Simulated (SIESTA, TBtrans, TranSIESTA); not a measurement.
# 5 layers of Ta in Cu(111), on the host's in-plane sites (partly relaxed at zero bias, lead layers held): electron transport, part 3 of 4

Aim: how much does the transmission of 5 layers of Ta in Cu(111), on the host's in-plane sites (partly relaxed at zero bias, lead layers held) hang on the level of theory, and what does each level cost? The current runs along the third cell vector; the first and last atoms are layers of the leads.

SIESTA 5.4.2, TranSIESTA 5.4.2 and TBtrans 5.4.2; PBE, numerical atomic orbitals (DZP), PseudoDojo norm-conserving files converted to PSML; periodic bulk run (the session's first sound run).

So far, conductance (G₀): step 5 (transmission at zero bias) 0.365. Also open channels of the lead: step 5 0.802.

In doubt: a PseudoDojo file used here is known to give poor structures and forces (steps 7, 8, 9, 12), which bears on pressures, cells, forces and phonons.

**7. T(E) at 0 V, case periodic cell**

This step: PBE, numerical atomic orbitals (DZP), PseudoDojo norm-conserving files converted to PSML; Hamiltonian of the periodic cell between leads' self-energies (TBtrans 5.4.2).

The input, TBT.fdf:

```
TS.Voltage 0 eV
TBT.HS DEV.TSHS
%block TBT.k
  20 0 0 0.0
  0 20 0 0.0
  0 0 1 0.0
%endblock TBT.k
%block TBT.Contour.line
  from -0.62 eV to 0.62 eV
  delta 0.04 eV
  method mid-rule
%endblock TBT.Contour.line
TBT.T.Bulk true
TBT.DOS.Gf true
TBT.T.Eig 0
TBT.Elecs.Eta 0.0001 eV
%include DEV.fdf
```

Run with:

```bash
$ OMP_NUM_THREADS=1 mpirun -n 4 tbtrans TBT.fdf > periodic.tbt0.out
```

The log of the run:

```text
[set-up: chosen lines alone; mixer, timer, moment and ruler lines and repeats of a warning are left out throughout]
                           *  WELCOME TO TBtrans  *
reinit: Reading from file TBT.fdf
reinit: System Label: DEV
tbt: Number of transport k-points = 202
tbt: Electronic temperature (reference)             =  300.0000 K
tbt: No applied bias
tbt:           >> Electrodes <<
tbt: >> Left
tbt:   Chemical shift                               =    0.000000 eV
tbt:   Electronic temperature                       =  300.000000 K
[...]
tbt:   Electronic temperature                       =  300.000000 K
tbt:   Electrode self-energy imaginary Eta          =  0.1000E-03 eV
ts:              >> TBtrans contour <<
 Left principal cell is perfect!
 Right principal cell is perfect!
Region (12): [A]-device
  [ 4 -- 15 ]
  [ 1 -- 3 ]
  [ 4 -- 6 ]
  [ 16 -- 18 ]
  [ 13 -- 15 ]
Region (6): [TRI] device region
tbt: [memory] sum of electrode and sparse: 6.793 MB
tbt: Estimated file size of DEV.TBT.nc: 8.253 MB
[...]
Currents (ensure entire Fermi function window):
Left -> Right, V [V] / I [A]:  0.00000     V /  0.00000     A
Left -> Right, V [V] / P [W]:  0.00000     V /  0.00000     W
```

The job ended after 46 s (4 MPI ranks of Arm Neoverse V1, shared host; peak memory 0.2 GiB).

One spin. The transmission by energy, zero at the Fermi level:

```tsv
energy (eV)	transmission
-0.600	0.281
-0.560	0.274
-0.480	0.333
-0.440	0.350
-0.360	0.327
-0.320	0.363
-0.240	0.426
-0.200	0.409
-0.160	0.411
-0.120	0.427
-0.080	0.405
-0.040	0.354
0.000	0.354
0.040	0.372
0.080	0.343
0.160	0.386
0.200	0.357
0.240	0.364
0.320	0.376
0.360	0.381
0.440	0.409
0.480	0.409
0.560	0.418
0.600	0.432
```

The conductance is 0.363 G0, 0.59 % under that of the case PBE, DZP. Per area that is a resistance of 0.00204 Ω µm², or 1.12 fΩ m² once the contact resistance of the lead's 0.8022 channels (thermal mean) is taken off.

**8. The junction at zero bias, case basis SZP, periodic cell**

This step: PBE, numerical atomic orbitals (SZP), PseudoDojo norm-conserving files converted to PSML; periodic run of the junction (SIESTA 5.4.2).

Changed here: basis SZP, periodic cell. A smaller basis is cheaper as a rule and a larger one more complete; the conductance shows what that is worth. The electrode was run again at this level first.

The input, DEV.fdf:

```
SystemLabel DEV
NumberOfAtoms 18
NumberOfSpecies 2
%block ChemicalSpeciesLabel
  1 29 Cu
  2 73 Ta
%endblock ChemicalSpeciesLabel
LatticeConstant 1.0 Ang
%block LatticeVectors
  2.573869 0.000000 0.000000
  1.286934 2.229036 0.000000
  0.000000 0.000000 43.266182
%endblock LatticeVectors
AtomicCoordinatesFormat Ang
%block AtomicCoordinatesAndAtomicSpecies
  0.000000 0.000000 1.050777 1
  1.286934 0.743012 3.152332 1
  2.573869 1.486024 5.253887 1
  0.000000 0.000000 7.353532 1
  1.286932 0.743011 9.489441 1
  2.573885 1.486033 11.645349 1
  -0.000004 -0.000002 14.277767 2
  1.286933 0.743012 17.397568 2
  2.573869 1.486024 20.582268 2
  0.000001 0.000000 23.766807 2
  1.286938 0.743014 26.886767 2
  2.573855 1.486016 29.515553 1
  0.000002 0.000001 31.674961 1
  1.286934 0.743012 33.810911 1
  2.573868 1.486024 35.910680 1
  0.000000 0.000000 38.012294 1
  1.286934 0.743012 40.113849 1
  2.573869 1.486024 42.215404 1
%endblock AtomicCoordinatesAndAtomicSpecies
XC.Functional GGA
XC.Authors PBE
PAO.BasisSize SZP
PAO.EnergyShift 0.01 Ry
PAO.SplitNorm 0.15
Mesh.Cutoff 300 Ry
ElectronicTemperature 300 K
Spin non-polarized
MaxSCFIterations 200
SCF.MustConverge true
SCF.DM.Tolerance 0.0001
SCF.H.Tolerance 0.001 eV
SCF.Mixer.Method Pulay
SCF.Mixer.Weight 0.05
SCF.Mixer.History 10
WriteMullikenPop 1
%block kgrid.MonkhorstPack
  10 0 0 0.0
  0 10 0 0.0
  0 0 2 0.0
%endblock kgrid.MonkhorstPack
%block TS.Elecs
  Left
  Right
%endblock TS.Elecs
%block TS.Elec.Left
  HS ELEC.TSHS
  DM-init bulk
  chemical-potential Left
  semi-inf-direction -A3
  electrode-position 1
  bulk true
  Eta 0.0001 eV
  Out-of-core true
  tbt.Out-of-core false
%endblock TS.Elec.Left
%block TS.Elec.Right
  HS ELEC.TSHS
  DM-init bulk
  chemical-potential Right
  semi-inf-direction +A3
  electrode-position end -1
  bulk true
  Eta 0.0001 eV
  Out-of-core true
  tbt.Out-of-core false
%endblock TS.Elec.Right
%block TS.ChemPots
  Left
  Right
%endblock TS.ChemPots
%block TS.ChemPot.Left
  mu V/2
  contour.eq
    begin
      C-Left
      T-Left
    end
%endblock TS.ChemPot.Left
%block TS.Contour.C-Left
  part circle
  from -130.0 eV + V/2 to -10 kT + V/2
  points 40
  method g-legendre
%endblock TS.Contour.C-Left
%block TS.Contour.T-Left
  part tail
  from prev to inf
  points 10
  method g-fermi
%endblock TS.Contour.T-Left
%block TS.ChemPot.Right
  mu -V/2
  contour.eq
    begin
      C-Right
      T-Right
    end
%endblock TS.ChemPot.Right
%block TS.Contour.C-Right
  part circle
  from -130.0 eV - V/2 to -10 kT - V/2
  points 40
  method g-legendre
%endblock TS.Contour.C-Right
%block TS.Contour.T-Right
  part tail
  from prev to inf
  points 10
  method g-fermi
%endblock TS.Contour.T-Right
TS.Elecs.Neglect.Principal true
TS.Contours.Eq.Pole 2.5 eV
%block TS.Contours.nEq
  neq
%endblock TS.Contours.nEq
%block TS.Contour.nEq.neq
  part line
  from -|V|/2 - 5 kT to |V|/2 + 5 kT
  delta 0.02 eV
  method mid-rule
%endblock TS.Contour.nEq.neq
Diag.ParallelOverK true
SaveElectrostaticPotential true
DM.UseSaveDM true
SolutionMethod diagon
TS.HS.Save true
```

Run with:

```bash
$ OMP_NUM_THREADS=1 mpirun -n 4 siesta DEV.fdf > szp.scf0.out
```

The log of the run:

```text
[...]
initatomlists: Number of atoms, orbitals, and projectors:     18   234   394
siesta: k-grid: Number of k-points = 116
Attempting to read DM from file... Failed...
InitMesh: MESH = 24 x 24 x 480 = 276480
[...]
iscf     Eharris(eV)        E_KS(eV)     FreeEng(eV)     dDmax    Ef(eV) dHmax(eV)
[...]
scf:   48   -75899.922328   -75899.922330   -75899.940088  0.000013 -1.836636  0.001604
   scf:   49   -75899.922330   -75899.922330   -75899.940088  0.000005 -1.836694  0.001950
   scf:   50   -75899.922327   -75899.922329   -75899.940088  0.000012 -1.836737  0.001328
   scf:   51   -75899.922326   -75899.922327   -75899.940089  0.000014 -1.836801  0.000657
[...]
SCF Convergence by DM+H criterion
max |DM_out - DM_in|         :     0.0000140672
max |H_out - H_in|      (eV) :     0.0006568606
SCF cycle converged after 51 iterations
siesta:         Total =  -75899.922327
siesta:         Fermi =      -1.836801
Job completed
```

Run time: 2.3 min. Hardware: 4 MPI ranks; peak memory 0.86 GiB.

Counted from each run's Fermi level, the end layer's on-site energies lie 0.014 eV from those of the bulk electrode, a small step on average.

**9. Transmission at zero bias, case basis SZP, periodic cell**

This step: PBE, numerical atomic orbitals (SZP), PseudoDojo norm-conserving files converted to PSML; Hamiltonian of the periodic cell between leads' self-energies (TBtrans 5.4.2).

TBT.fdf is that of step 7.

Run with:

```bash
$ OMP_NUM_THREADS=1 mpirun -n 4 tbtrans TBT.fdf > szp.tbt0.out
```

The log of the run:

```text
[set-up: chosen lines alone; mixer, timer, moment and ruler lines and repeats of a warning are left out throughout]
                           *  WELCOME TO TBtrans  *
reinit: Reading from file TBT.fdf
reinit: System Label: DEV
tbt: Number of transport k-points = 202
tbt: Electronic temperature (reference)             =  300.0000 K
tbt: No applied bias
tbt:           >> Electrodes <<
tbt: >> Left
tbt:   Chemical shift                               =    0.000000 eV
tbt:   Electronic temperature                       =  300.000000 K
[...]
tbt:   Electronic temperature                       =  300.000000 K
tbt:   Electrode self-energy imaginary Eta          =  0.1000E-03 eV
ts:              >> TBtrans contour <<
 Left principal cell is perfect!
 Right principal cell is perfect!
Region (12): [A]-device
  [ 4 -- 15 ]
  [ 1 -- 3 ]
  [ 4 -- 6 ]
  [ 16 -- 18 ]
  [ 13 -- 15 ]
Region (6): [TRI] device region
tbt: [memory] sum of electrode and sparse: 4.102 MB
tbt: Estimated file size of DEV.TBT.nc: 5.673 MB
[...]
Currents (ensure entire Fermi function window):
Left -> Right, V [V] / I [A]:  0.00000     V /  0.00000     A
Left -> Right, V [V] / P [W]:  0.00000     V /  0.00000     W
```

Run time: 19 s. Hardware: 4 MPI ranks; peak memory 0.2 GiB.

One spin. Table of transmission by energy, zero at the Fermi level:

```tsv
energy (eV)	transmission
-0.600	0.298
-0.560	0.269
-0.520	0.292
-0.480	0.347
-0.440	0.325
-0.400	0.313
-0.360	0.316
-0.320	0.355
-0.280	0.415
-0.240	0.428
-0.200	0.399
-0.160	0.394
-0.120	0.413
-0.080	0.373
-0.040	0.342
0.000	0.367
0.040	0.372
0.080	0.333
0.120	0.337
0.160	0.386
0.200	0.346
0.240	0.367
0.280	0.364
0.320	0.372
0.360	0.379
0.400	0.382
0.440	0.386
0.480	0.398
0.520	0.401
0.560	0.408
0.600	0.418
```

The conductance is 0.361 G0, 1.1 % under that of the case PBE, DZP. Per area that is a resistance of 0.00205 Ω µm², or 1.13 fΩ m² once the contact resistance of the lead's 0.8022 channels (thermal mean) is taken off.

**10. The junction at zero bias, case functional LDA, periodic cell**

This step: LDA, numerical atomic orbitals (DZP), PseudoDojo norm-conserving files converted to PSML; periodic run of the junction (SIESTA 5.4.2).

Changed here: functional LDA, periodic cell. The functional moves the levels of the channel against the Fermi level. The electrode was run again at this level first.

DEV.fdf: that of step 8 with these lines changed.

```diff
@@ -34,5 +34,5 @@
 %endblock AtomicCoordinatesAndAtomicSpecies
-XC.Functional GGA
-XC.Authors PBE
-PAO.BasisSize SZP
+XC.Functional LDA
+XC.Authors PW92
+PAO.BasisSize DZP
 PAO.EnergyShift 0.01 Ry
```

Run with:

```bash
$ OMP_NUM_THREADS=1 mpirun -n 4 siesta DEV.fdf > lda.scf0.out
```

The log of the run:

```text
[...]
initatomlists: Number of atoms, orbitals, and projectors:     18   342   394
siesta: k-grid: Number of k-points = 116
Attempting to read DM from file... Failed...
InitMesh: MESH = 24 x 24 x 480 = 276480
[...]
iscf     Eharris(eV)        E_KS(eV)     FreeEng(eV)     dDmax    Ef(eV) dHmax(eV)
[...]
scf:   50   -75860.191431   -75860.191432   -75860.209404  0.000052 -2.117242  0.001908
   scf:   51   -75860.191429   -75860.191431   -75860.209404  0.000024 -2.117297  0.001526
   scf:   52   -75860.191430   -75860.191430   -75860.209404  0.000027 -2.117308  0.001086
   scf:   53   -75860.191431   -75860.191430   -75860.209404  0.000009 -2.117302  0.000721
[...]
SCF Convergence by DM+H criterion
max |DM_out - DM_in|         :     0.0000085735
max |H_out - H_in|      (eV) :     0.0007209464
SCF cycle converged after 53 iterations
siesta:         Total =  -75860.191430
siesta:         Fermi =      -2.117302
Job completed
```

Wall time 5.4 min (4 MPI ranks); peak memory 0.98 GiB.

Counted from each run's Fermi level, the end layer's on-site energies lie 0.010 eV from those of the bulk electrode, a small step on average. The largest force on an atom between the electrode layers is 0.50 eV/Å.

**11. T(E) at 0 V, case functional LDA, periodic cell**

This step: LDA, numerical atomic orbitals (DZP), PseudoDojo norm-conserving files converted to PSML; Hamiltonian of the periodic cell between leads' self-energies (TBtrans 5.4.2).

TBT.fdf is that of step 9.

Run with:

```bash
$ OMP_NUM_THREADS=1 mpirun -n 4 tbtrans TBT.fdf > lda.tbt0.out
```

The log of the run:

```text
[set-up: chosen lines alone; mixer, timer, moment and ruler lines and repeats of a warning are left out throughout]
                           *  WELCOME TO TBtrans  *
reinit: Reading from file TBT.fdf
reinit: System Label: DEV
tbt: Number of transport k-points = 202
tbt: Electronic temperature (reference)             =  300.0000 K
tbt: No applied bias
tbt:           >> Electrodes <<
tbt: >> Left
tbt:   Chemical shift                               =    0.000000 eV
tbt:   Electronic temperature                       =  300.000000 K
[...]
tbt:   Electronic temperature                       =  300.000000 K
tbt:   Electrode self-energy imaginary Eta          =  0.1000E-03 eV
ts:              >> TBtrans contour <<
 Left principal cell is perfect!
 Right principal cell is perfect!
Region (12): [A]-device
  [ 4 -- 15 ]
  [ 1 -- 3 ]
  [ 4 -- 6 ]
  [ 16 -- 18 ]
  [ 13 -- 15 ]
Region (6): [TRI] device region
tbt: [memory] sum of electrode and sparse: 6.843 MB
tbt: Estimated file size of DEV.TBT.nc: 8.253 MB
[...]
Currents (ensure entire Fermi function window):
Left -> Right, V [V] / I [A]:  0.00000     V /  0.00000     A
Left -> Right, V [V] / P [W]:  0.00000     V /  0.00000     W
```

Run time: 46 s. Hardware: 4 MPI ranks; peak memory 0.21 GiB.

One spin. Table of transmission by energy, zero at the Fermi level:

```tsv
energy (eV)	transmission
-0.600	0.289
-0.560	0.277
-0.520	0.296
-0.480	0.336
-0.440	0.342
-0.400	0.331
-0.360	0.328
-0.320	0.360
-0.280	0.418
-0.240	0.442
-0.200	0.423
-0.160	0.410
-0.120	0.429
-0.080	0.392
-0.040	0.367
0.000	0.360
0.040	0.356
0.080	0.372
0.120	0.347
0.160	0.387
0.200	0.365
0.240	0.363
0.280	0.378
0.320	0.375
0.360	0.381
0.400	0.393
0.440	0.409
0.480	0.411
0.520	0.414
0.560	0.421
0.600	0.434
```

The conductance is 0.366 G0, within 0.5 % of that of the case PBE, DZP. Per area that is a resistance of 0.00203 Ω µm², or 1.10 fΩ m² once the contact resistance of the lead's 0.7988 channels (thermal mean) is taken off.

**12. The junction at zero bias**

This step: PBE, numerical atomic orbitals (DZP), PseudoDojo norm-conserving files converted to PSML; periodic run of the junction (SIESTA 5.4.2).

 The transverse mesh named in this case acts in the transmission step alone.

DEV.fdf: that of step 10 with these lines changed.

```diff
@@ -34,4 +34,4 @@
 %endblock AtomicCoordinatesAndAtomicSpecies
-XC.Functional LDA
-XC.Authors PW92
+XC.Functional GGA
+XC.Authors PBE
 PAO.BasisSize DZP
```

Run with:

```bash
$ OMP_NUM_THREADS=1 mpirun -n 4 siesta DEV.fdf > dense.scf0.out
```

The log of the run:

```text
[...]
initatomlists: Number of atoms, orbitals, and projectors:     18   342   394
siesta: k-grid: Number of k-points = 116
Attempting to read DM from file... Failed...
InitMesh: MESH = 24 x 24 x 480 = 276480
[...]
iscf     Eharris(eV)        E_KS(eV)     FreeEng(eV)     dDmax    Ef(eV) dHmax(eV)
[...]
scf:   49   -75905.047340   -75905.047342   -75905.064359  0.000115 -1.763768  0.002088
   scf:   50   -75905.047338   -75905.047340   -75905.064359  0.000042 -1.763864  0.001114
   scf:   51   -75905.047338   -75905.047339   -75905.064359  0.000005 -1.763875  0.001199
   scf:   52   -75905.047339   -75905.047339   -75905.064359  0.000010 -1.763902  0.000636
[...]
SCF Convergence by DM+H criterion
max |DM_out - DM_in|         :     0.0000102159
max |H_out - H_in|      (eV) :     0.0006358607
SCF cycle converged after 52 iterations
siesta:         Total =  -75905.047339
siesta:         Fermi =      -1.763902
Job completed
```

Wall time 5.1 min (4 MPI ranks); peak memory 0.98 GiB.

Counted from each run's Fermi level, the end layer's on-site energies lie 0.013 eV from those of the bulk electrode, a small step on average. The largest force on an atom between the electrode layers is 0.61 eV/Å.

(Part 3 of 4 ends here.)

[Logs are printed without paths, hosts, clocks, repeated set-up lines and the standing remarks that a program may print on its own settings, such as how far it seeks lower states.]

[Hosts, paths, dates, database ids (printed as entryN), source tags and the programs' standing remarks are cut or masked in the printed files.]

[The hand estimate by Mott's formula is printed only where it lies within 25 % of the full integral.]
